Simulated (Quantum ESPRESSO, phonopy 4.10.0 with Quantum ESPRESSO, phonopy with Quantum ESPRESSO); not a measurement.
# WSe2: heat capacity C_V against temperature, fitted and tested on a withheld row

System: WSe2, 1 W and 2 Se in the cell. Cell as run: a = 3.270, b = 3.270, c = 18.360 Å, angles 90.0, 90.0, 120.0°, 3 atoms.

Method: DFT PBEsol, plane waves, GBRV ultrasoft pseudopotentials (phonopy 4.10.0 with Quantum ESPRESSO 7.5). Settings shared by all rows: X PBEsol, P GBRV ultrasoft, cutoff 40 Ry, smearing width 0.002 Ry, 3×3×1 k-mesh, own relaxed cell on, 3×3×1 supercell, displacement 0.02 Å, n displaced cells 3. Values taken over the cell's volume include its vacuum. These are harmonic frequencies at zero temperature: anharmonic shifts and linewidths and thermal expansion are left out. Spin-orbit coupling is left out, which can matter for the heavy elements here. The sheet is repeated along c with vacuum between and no cut of the Coulomb interaction; the bending branch near Γ is rough.

Harmonic thermodynamic functions per atom, summed by phonopy over a mesh off the zone centre; melting is ignored.

Computed values, one withheld:

```
temperature (K)  heat capacity C_V (J/mol-atom/K)
              0                              0.00
             50                              5.61
            100                             14.10
            200                             21.15
            300                             23.13
            400                             23.90
            500                             24.26
            600                             24.47
            700                                 ?
            800                             24.67
            900                             24.73
           1000                             24.77
```

**Question.** Fit the rows given and predict the heat capacity C_V at temperature = 700 K.

**Law.** At high temperature the harmonic heat capacity approaches 3R as C_V = 3R (1 − Θ²/20T² + b/T⁴), a parabola in 1/T², with Θ the second-moment Debye temperature. Only rows above 0.85 × 3R are used. In symbols, C_V = c0 + c1 w + c2 w², w = 10⁴/T², with heat capacity C_V in J/mol-atom/K.

**Fit.** Least squares on 7 rows gives c0 = 24.9398, c1 = -17.2118 and c2 = 8.3564.

```
temperature (K)         w  computed     fit  computed − fit
            300   0.11111     23.13  23.131          -0.001
            400    0.0625     23.90  23.897           0.003
            500      0.04     24.26  24.265          -0.005
            600  0.027778     24.47  24.468           0.002
            800  0.015625     24.67  24.673          -0.003
            900  0.012346     24.73  24.729           0.001
           1000      0.01     24.77  24.769           0.001
```

The intercept, 24.94, stands against 3R = 24.94 J/(mol K). From the linear term, Θ = √(−20 × 10⁴ c1 / c0) = 372 K.

**Prediction.** At temperature = 700 K, w = 0.020408, so the law predicts 24.592 J/mol-atom/K. The computed value is 24.59 J/mol-atom/K, within one unit of its last digit of the prediction. The row lies between fitted rows, so this is an interpolation. The miss is of the size of the rounding of the printed values.

The run (Quantum ESPRESSO, forces on displaced supercells, PBEsol, WSe2, 3 atoms in the unit cell, k-mesh 3×3×1, supercell 3×3×1) took 21 min on 8 threads of Arm Neoverse V1, shared host.

[Host names and launcher messages were left out of these logs when they were recorded.]

[Logs are printed without paths, hosts, clocks, repeated set-up lines and the standing remarks that a program may print on its own settings, such as how far it seeks lower states.]

[Hosts, paths, dates, database ids (printed as entryN), source tags and the programs' standing remarks are cut or masked in the printed files.]
